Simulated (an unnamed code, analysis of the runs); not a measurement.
# Scatterers in a linear Cr chain, part 2 of 3

Which defect blocks the current most, and in which spin?

unnamed code; DFT PBE, plane waves, PAW; relaxation of a chain's period (the session's first sound run).

So far, conductance of the junction (G₀): step 5 (the open system, 12 atoms, defect one Cr replaced by Ti) 1.11. Also absolute moment (μB): step 2 (the relaxed wire) 5.08; step 3 (channels of the lead, other starting moments, k-mesh 1×1×29) 5.09.

In doubt: warnings of the run leave room for a lower electronic state, so energies may not be the lowest and differences between runs may mislead.

## 7. Transmission between the leads, 12 atoms, defect abrupt collinear domain wall

This step: DFT PBE, plane waves, PAW; transmission of a junction in a chain (unnamed code).

System of this step: linear Cr chain, abrupt collinear domain wall. The cell holds 12 atoms: 12 Cr. Cell: a = 7.500 Å, b = 7.500 Å, c = 33.323 Å, α = 90.0°, β = 90.0°, γ = 90.0°. Vacuum lies along a and b. The structure's axis is c.

The transmission is computed for this geometry in the same way.

input.yaml

```yaml
crystal:
  lattice:
    - [7.5, 0.0, 0.0]
    - [0.0, 7.5, 0.0]
    - [0.0, 0.0, 33.3232810746]
  atoms:
    - { symbol: Cr, position: [0.5, 0.5, 0.0], spin: 4.18 }
    - { symbol: Cr, position: [0.5, 0.5, 0.083333333], spin: 4.18 }
    - { symbol: Cr, position: [0.5, 0.5, 0.166666667], spin: 4.18 }
    - { symbol: Cr, position: [0.5, 0.5, 0.25], spin: 4.18 }
    - { symbol: Cr, position: [0.5, 0.5, 0.333333333], spin: 4.18 }
    - { symbol: Cr, position: [0.5, 0.5, 0.416666667], spin: 4.18 }
    - { symbol: Cr, position: [0.5, 0.5, 0.5], spin: -4.18 }
    - { symbol: Cr, position: [0.5, 0.5, 0.583333333], spin: -4.18 }
    - { symbol: Cr, position: [0.5, 0.5, 0.666666667], spin: -4.18 }
    - { symbol: Cr, position: [0.5, 0.5, 0.75], spin: -4.18 }
    - { symbol: Cr, position: [0.5, 0.5, 0.833333333], spin: -4.18 }
    - { symbol: Cr, position: [0.5, 0.5, 0.916666667], spin: -4.18 }
magnetization:
  spin_polarized: true
kpoints:
  mp_grid: { grid: [1, 1, 4] }
scf:
  occupations: { method: fermi_dirac, width: 0.05 }
hamiltonian:
  xc: pbe
output:
  transmission:
    e_range: [-2, 2]
    de: 0.035
    kmesh: [1, 1]
    reduced_basis: true
    leads: [[2, 3], [8, 9]]
  write_potential: true
  write_density: true
  volumetric_format: npy
```

Command:

```console
$ dft run input.yaml --threads 4 --pin off --max-ram 8192MiB --backend cpu --events-out ev --progress --plain --runs-dir out
```

Run time: 91 s. Hardware: 4 threads of Intel Xeon Platinum 8488C (Sapphire Rapids), shared host; peak memory 4.7 GiB; 5.5 min of CPU time.

Numbers from this step:

```yaml
energy_at_zero_smearing: -40492.1703 eV
absolute_moment: 60.57 μB
transmission_at_the_energy_nearest_the_fermi_level_spin_up: 0.9528
transmission_at_the_energy_nearest_the_fermi_level_spin_down: 0.9536
step_of_the_lead_s_hamiltonian: 46.1 meV
conductance_of_the_junction: 0.9535 G₀
```

The transmission by energy, zero at the Fermi level:

```tsv
energy (eV)	spin up	spin down
-2.000	0	0
-1.895	0	0
-1.790	0	0
-1.685	0	0
-1.615	0	0
-1.510	0	0
-1.405	0	0
-1.300	0	0
-1.195	0.492	0.493
-1.090	0.685	0.684
-0.985	0.753	0.752
-0.915	0.783	0.781
-0.810	0.818	0.816
-0.705	0.846	0.845
-0.600	0.870	0.869
-0.495	0.890	0.889
-0.390	0.907	0.906
-0.285	0.919	0.920
-0.215	0.932	0.932
-0.110	0.943	0.944
-0.005	0.953	0.954
0.100	0.961	0.962
0.205	0.969	0.969
0.310	0.975	0.976
0.415	0.981	0.981
0.485	0.984	0.984
0.590	0.988	0.989
0.695	0.992	0.992
0.800	0.995	0.995
0.905	0.997	0.997
1.010	0.998	0.998
1.045	0.998	0.998
1.115	0.997	0.998
1.185	0.995	0.996
1.290	0.989	0.990
1.395	0.976	0.978
1.500	0.947	0.950
1.605	0.874	0.878
1.710	0.602	0.609
1.815	0.375	0.374
1.885	0.498	0.497
```

The open channels of the lead by energy, zero at the Fermi level:

```tsv
energy (eV)	spin up	spin down
-2.000	1	0
-1.790	1	0
-1.615	1	0
-1.405	3	0
-1.195	4	1
-0.985	4	1
-0.810	6	1
-0.600	6	1
-0.390	4	1
-0.215	3	1
-0.005	3	1
0.205	1	1
0.415	1	1
0.590	1	1
0.800	1	1
1.010	1	1
1.185	1	1
1.395	1	1
1.605	3	1
1.815	2	4
```

Site moment by atom:

```tsv
atom	site moment (μB)
Cr1	4.16
Cr2	4.18
Cr3	4.18
Cr4	4.18
Cr5	4.18
Cr6	4.16
Cr7	-4.16
Cr8	-4.18
Cr9	-4.18
Cr10	-4.18
Cr11	-4.18
Cr12	-4.16
```

The conductance is 0.954 G₀, with 3 spin-up and 1 spin-down channels open in the lead. The lead's Hamiltonian steps by 46.1 meV, which the program calls too much for a lead.

## 8. Conductance and thermopower from T(E), 12 atoms (run 2)

This step: Landauer integrals over the computed T(E), interpolated linearly between its energies (analysis of the runs above).

This step gave:

| Item | Value |
| --- | --- |
| conductance at 300 K, interpolated from T(E) | 0.9535 G₀ |
| thermopower at 300 K | -0.6666 μV/K |
| Lorenz number over L0 | 0.9988 |
| spin polarisation of the transmission | -0.04376 % |

T(E) held rigid; rough near sharp steps of T(E). Conductance at 300 K against shift of the leads' level:

```tsv
shift of the leads' level (eV)	conductance at 300 K (G₀)
-1.35	0.00515
-1.25	0.150
-1.20	0.379
-1.10	0.659
-1.05	0.709
-0.95	0.766
-0.85	0.804
-0.80	0.819
-0.70	0.846
-0.60	0.869
-0.55	0.879
-0.45	0.897
-0.40	0.904
-0.30	0.912
-0.20	0.927
-0.15	0.938
-0.05	0.949
0.05	0.958
0.10	0.962
0.20	0.969
0.25	0.972
0.35	0.977
0.45	0.982
0.50	0.985
0.60	0.989
0.70	0.992
0.75	0.994
0.85	0.996
0.90	0.997
1.00	0.998
1.10	0.998
1.15	0.997
1.25	0.992
1.35	0.983
1.40	0.974
1.50	0.944
1.55	0.914
1.65	0.764
```

T(E) held rigid; rough near sharp steps of T(E). Thermopower at 300 K against shift of the leads' level:

shift of the leads' level (eV), thermopower at 300 K (μV/K) and a bar from the least value:
```
    -1.35       -462 
    -1.25       -171 ##################
    -1.20        -83 #######################
    -1.10        -16 ###########################
    -1.05         -9 ############################
    -0.95         -4 ############################
    -0.85         -3 ############################
    -0.80         -3 ############################
    -0.70         -2 ############################
    -0.60         -2 ############################
    -0.55         -2 ############################
    -0.45         -1 ############################
    -0.40         -1 ############################
    -0.30          0 ############################
    -0.20         -2 ############################
    -0.15         -1 ############################
    -0.05         -1 ############################
     0.05         -1 ############################
     0.10         -1 ############################
     0.20          0 ############################
     0.25          0 ############################
     0.35          0 ############################
     0.45          0 ############################
     0.50          0 ############################
     0.60          0 ############################
     0.70          0 ############################
     0.75          0 ############################
     0.85          0 ############################
     0.90          0 ############################
     1.00          0 ############################
     1.10          0 ############################
     1.15          0 ############################
     1.25          0 ############################
     1.35          1 ############################
     1.40          2 #############################
     1.50          4 #############################
     1.55          7 #############################
     1.65         26 ##############################
```

The two levels move by half the bias each and T(E) is held rigid. Current from the zero-bias T(E) against bias:

```tsv
bias (V)	current from the zero-bias T(E) (μA)
0.000	0
0.100	7.39
0.200	14.8
0.300	22.2
0.400	29.5
0.500	36.8
0.600	44.1
0.700	51.4
0.800	58.8
0.900	66.0
1.000	73.3
1.100	80.6
1.200	87.8
1.300	95.0
1.400	102
1.500	109
1.600	116
1.700	123
1.800	130
1.900	137
2.000	144
```

The thermopower is -0.667 μV/K. The Lorenz ratio is 1.00, where the Wiedemann-Franz law gives 1. Moving the level by up to 0.1 eV either way gives -0.87 to -0.57 μV/K.

## 9. Relaxing the junction, 13 atoms, defect N set into the chain

This step: DFT PBE, plane waves, PAW; relaxation of a junction in a chain, ends held (unnamed code).

System of this step: linear Cr chain, N set into the chain. The cell holds 13 atoms: 12 Cr and 1 N. Its edges and angles: a = 7.500 Å, b = 7.500 Å, c = 34.728 Å, α = 90.0°, β = 90.0°, γ = 90.0°. Regions: held atoms, 7 atoms (7 Cr); free atoms, 6 atoms (5 Cr and 1 N). Vacuum lies along a and b. The structure's axis is c.

6 atoms at the defect are free to relax, while 7 stay where the perfect chain has them, so that the ends still repeat as a lead.

input.yaml

```yaml
crystal:
  lattice:
    - [7.5, 0.0, 0.0]
    - [0.0, 7.5, 0.0]
    - [0.0, 0.0, 34.7278810746]
  atoms:
    - { symbol: Cr, position: [0.5, 0.5, 0.0], spin: 4.18 }
    - { symbol: Cr, position: [0.5, 0.5, 0.079962843], spin: 4.18 }
    - { symbol: Cr, position: [0.5, 0.5, 0.159925685], spin: 4.18 }
    - { symbol: Cr, position: [0.5, 0.5, 0.239888528], spin: 4.18 }
    - { symbol: Cr, position: [0.5, 0.5, 0.319851371], spin: 4.18 }
    - { symbol: Cr, position: [0.5, 0.5, 0.399814213], spin: 4.18 }
    - { symbol: Cr, position: [0.5, 0.5, 0.479777056], spin: 4.18 }
    - { symbol: Cr, position: [0.5, 0.5, 0.600185787], spin: 4.18 }
    - { symbol: Cr, position: [0.5, 0.5, 0.680148629], spin: 4.18 }
    - { symbol: Cr, position: [0.5, 0.5, 0.760111472], spin: 4.18 }
    - { symbol: Cr, position: [0.5, 0.5, 0.840074315], spin: 4.18 }
    - { symbol: Cr, position: [0.5, 0.5, 0.920037157], spin: 4.18 }
    - { symbol: "N", position: [0.5, 0.5, 0.537223693], spin: 0.3 }
magnetization:
  spin_polarized: true
kpoints:
  mp_grid: { grid: [1, 1, 2] }
scf:
  occupations: { method: fermi_dirac, width: 0.05 }
hamiltonian:
  xc: pbe
relax:
  constraints: [{ sites: [0, 1, 2, 3, 9, 10, 11] }]
  f_tol: 0.03
  max_steps: 40
```

Run time: 59 s. Hardware: 4 threads; peak memory 4.2 GiB; 3.6 min of CPU time.

The steps of the relaxation:

```tsv
step	energy less that of the first step (eV)	largest force component (eV/Å)
1	0.0000	3.6134
2	-1.1979	2.5322
3	-1.6478	0.8208
4	-1.6864	0.0617
5	-1.6872	0.0038
```

Forces are held to the 8 operations that the run works with; a distortion that breaks them can't arise in this run.

The atoms that moved most (Å):

```tsv
atom	dx	dy	dz	length
Cr7	0.000	0.000	0.419	0.419
Cr6	0.000	0.000	0.288	0.288
Cr8	0.000	0.000	-0.288	0.288
N13	0.000	0.000	0.162	0.162
Cr9	0.000	0.000	-0.151	0.151
Cr5	0.000	0.000	0.145	0.145
```

This step gave:

* energy at zero smearing: -40877.0774 eV
* total moment: 59.03 μB
* absolute moment: 60.00 μB

Site moment by atom:

```tsv
atom	site moment (μB)
Cr1	4.17
Cr2	4.17
Cr3	4.18
Cr4	4.18
Cr5	4.34
Cr6	4.27
Cr7	2.60
Cr8	2.60
Cr9	4.27
Cr10	4.22
Cr11	4.17
Cr12	4.18
N13	-0.39
```

The largest force component on a free atom ends at 0.004 eV/Å, under the limit of 0.03. N ends nearest to Cr at 1.74 Å and Cr at 1.74 Å; its sphere holds -0.39 μB.

## 10. Transmission between the leads, 13 atoms, defect N set into the chain

This step: DFT PBE, plane waves, PAW; transmission of a junction in a chain (unnamed code).

input.yaml

```yaml
crystal:
  lattice:
    - [7.5, 0.0, 0.0]
    - [0.0, 7.5, 0.0]
    - [0.0, 0.0, 34.7278810746]
  atoms:
    - { symbol: Cr, position: [0.5, 0.5, 0.0], spin: 4.18 }
    - { symbol: Cr, position: [0.5, 0.5, 0.079962843], spin: 4.18 }
    - { symbol: Cr, position: [0.5, 0.5, 0.159925685], spin: 4.18 }
    - { symbol: Cr, position: [0.5, 0.5, 0.239888528], spin: 4.18 }
    - { symbol: Cr, position: [0.5, 0.5, 0.3240174618], spin: 4.34 }
    - { symbol: Cr, position: [0.5, 0.5, 0.4080964488], spin: 4.27 }
    - { symbol: Cr, position: [0.5, 0.5, 0.4918517849], spin: 2.6 }
    - { symbol: Cr, position: [0.5, 0.5, 0.5919035617], spin: 2.6 }
    - { symbol: Cr, position: [0.5, 0.5, 0.675808127], spin: 4.27 }
    - { symbol: Cr, position: [0.5, 0.5, 0.760111472], spin: 4.18 }
    - { symbol: Cr, position: [0.5, 0.5, 0.840074315], spin: 4.18 }
    - { symbol: Cr, position: [0.5, 0.5, 0.920037157], spin: 4.18 }
    - { symbol: "N", position: [0.5, 0.5, 0.5418762792], spin: -0.39 }
magnetization:
  spin_polarized: true
kpoints:
  mp_grid: { grid: [1, 1, 4] }
scf:
  occupations: { method: fermi_dirac, width: 0.05 }
hamiltonian:
  xc: pbe
output:
  transmission:
    e_range: [-2, 2]
    de: 0.035
    kmesh: [1, 1]
    reduced_basis: true
    leads: [[11, 0]]
  dos: { projected: true, e_range: [-4, 3] }
  write_potential: true
  write_density: true
  volumetric_format: npy
```

Elapsed: 1.7 min, on 4 threads; peak memory 4.6 GiB.

This step gave:

```yaml
energy_at_zero_smearing: -40877.0581 eV
total_moment: 59.04 μB
absolute_moment: 60.02 μB
transmission_at_the_energy_nearest_the_fermi_level_spin_up: 1.476
transmission_at_the_energy_nearest_the_fermi_level_spin_down: 0.06055
step_of_the_lead_s_hamiltonian: 60 meV
conductance_of_the_junction: 0.7402 G₀
```

Table of transmission by energy, zero at the Fermi level:

```tsv
energy (eV)	spin up	spin down
-2.00	0.188	0
-1.90	0.203	0
-1.79	0.178	0
-1.69	0.119	0
-1.58	0.0642	0
-1.48	0.0435	0
-1.37	0.125	0
-1.33	0.230	0
-1.23	0.0499	4.5e-4
-1.12	0.161	0.00167
-1.02	0.477	0.00681
-0.92	1.02	0.0272
-0.81	1.64	0.0630
-0.70	1.98	0.0895
-0.60	2.11	0.110
-0.49	2.06	0.121
-0.39	1.95	0.111
-0.28	1.75	0.0899
-0.18	1.43	0.0722
-0.07	1.47	0.0627
-0.01	1.48	0.0605
0.07	0.982	0.0614
0.17	0.996	0.0680
0.28	0.988	0.0806
0.38	0.968	0.0970
0.48	0.945	0.112
0.59	0.922	0.120
0.69	0.897	0.124
0.80	0.866	0.136
0.91	0.826	0.175
1.01	0.775	0.288
1.11	0.718	0.620
1.22	0.661	0.999
1.36	0.593	0.584
1.47	0.547	0.403
1.57	0.492	0.328
1.68	0.351	0.313
1.78	0.0971	0.330
1.89	0.222	0.387
1.99	0.392	0.559
```

Open channels of the lead against energy, zero at the Fermi level:

```tsv
energy (eV)	spin up	spin down
-2.000	1	0
-1.895	1	0
-1.790	1	0
-1.685	1	0
-1.615	1	0
-1.510	3	0
-1.405	3	0
-1.300	4	0
-1.195	4	1
-1.090	4	1
-0.985	4	1
-0.915	4	1
-0.810	6	1
-0.705	6	1
-0.600	6	1
-0.495	4	1
-0.390	4	1
-0.285	4	1
-0.215	3	1
-0.110	3	1
-0.005	3	1
0.100	1	1
0.205	1	1
0.310	1	1
0.415	1	1
0.485	1	1
0.590	1	1
0.695	1	1
0.800	1	1
0.905	1	1
1.010	1	1
1.115	1	1
1.185	1	1
1.290	1	1
1.395	1	1
1.500	1	1
1.605	3	1
1.710	3	4
1.815	2	4
1.885	2	4
```

Projected DOS an atom over height of the atomic layer and energy from the Fermi level. Layers: Cr Cr Cr Cr Cr Cr Cr N Cr Cr Cr Cr Cr (hydrogen named only where alone); broadened by a Gaussian of 0.15 eV, since few k-points sample the long cell.

Values in states/eV, 22 rows by 13 columns, each cell a mean:
```
0.46 0.44 0.25 0.25 0.23 0.31 2.21 0.17 2.21 0.32 0.26 0.32 0.31
0.33 0.33 0.15 0.27 0.22 0.14 1.22 0.27 1.22 0.14 0.21 0.27 0.16
0.22 0.22 0.25 0.17 0.33 0.24 1.14 1.15 1.13 0.22 0.31 0.17 0.24
0.18 0.19 0.38 0.17 0.48 0.31 1.17 1.49 1.15 0.29 0.46 0.18 0.36
0.32 0.36 0.40 0.39 0.37 0.29 0.47 0.36 0.48 0.28 0.39 0.37 0.41
0.94 0.96 0.98 1.10 0.92 0.67 0.42 0.22 0.42 0.67 0.92 1.08 0.99
1.69 1.72 1.79 2.43 2.76 2.94 0.51 0.25 0.54 2.53 2.27 2.30 1.60
3.36 3.21 3.35 4.34 5.32 7.30 0.64 0.23 0.66 7.19 4.30 3.64 3.03
5.35 5.16 5.02 5.76 5.59 6.01 0.69 0.21 0.66 6.69 5.55 5.35 5.08
4.51 4.76 4.53 3.95 4.48 3.12 0.95 0.15 0.99 2.98 4.47 3.92 4.89
3.15 3.02 3.21 2.95 2.81 1.29 4.86 0.08 4.92 1.21 3.27 2.94 3.16
2.50 2.62 2.72 1.75 0.78 0.81 6.63 0.05 6.54 0.87 1.55 2.56 2.67
1.25 1.32 1.04 0.64 0.23 0.57 1.78 0.03 1.76 0.61 0.45 1.00 1.26
0.30 0.29 0.17 0.33 0.05 0.45 0.22 0.04 0.24 0.55 0.06 0.35 0.19
0.16 0.16 0.21 0.16 0.16 0.48 0.11 0.03 0.11 0.48 0.13 0.16 0.21
0.23 0.19 0.28 0.14 0.42 0.56 0.08 0.03 0.07 0.45 0.33 0.08 0.30
0.32 0.26 0.18 0.39 0.56 0.38 0.05 0.11 0.05 0.31 0.48 0.27 0.16
0.27 0.37 0.52 0.50 0.33 0.14 0.28 1.82 0.28 0.17 0.47 0.58 0.39
0.54 0.54 0.47 0.27 0.11 0.03 0.77 3.96 0.77 0.06 0.24 0.44 0.54
0.18 0.16 0.11 0.05 0.01 0.01 1.30 2.87 1.30 0.01 0.04 0.10 0.15
0.01 0.00 0.00 0.00 0.00 0.00 0.62 1.12 0.62 0.00 0.00 0.00 0.00
0.00 0.00 0.00 0.00 0.00 0.00 0.03 0.06 0.03 0.00 0.00 0.00 0.00
```
Columns: height of the atomic layer (Å) from 0 to 32.0 (not evenly spaced); rows upwards: energy from the Fermi level (eV) from -3.98 to 1.47.

The conductance is 0.740 G₀, with 3 spin-up and 1 spin-down channels open in the lead. The lead's Hamiltonian steps by 60.0 meV, which the program calls too much for a lead. The largest term of the program's error estimate is 10 %.

## 11. Landauer integrals, 13 atoms

This step: Landauer integrals over the computed T(E), interpolated linearly between its energies (analysis of the runs above).

Numbers from this step:

| Property | Result |
| --- | --- |
| conductance at 300 K, interpolated from T(E) | 0.7314 G₀ |
| thermopower at 300 K | 11.53 μV/K |
| Lorenz number over L0 | 0.9101 |
| spin polarisation of the transmission | 92.11 % |

[end of part 2 of 3]

[Logs are printed without paths, hosts, clocks, repeated set-up lines and the standing remarks that a program may print on its own settings, such as how far it seeks lower states.]

[Hosts, paths, dates, database ids (printed as entryN), source tags and the programs' standing remarks are cut or masked in the printed files.]
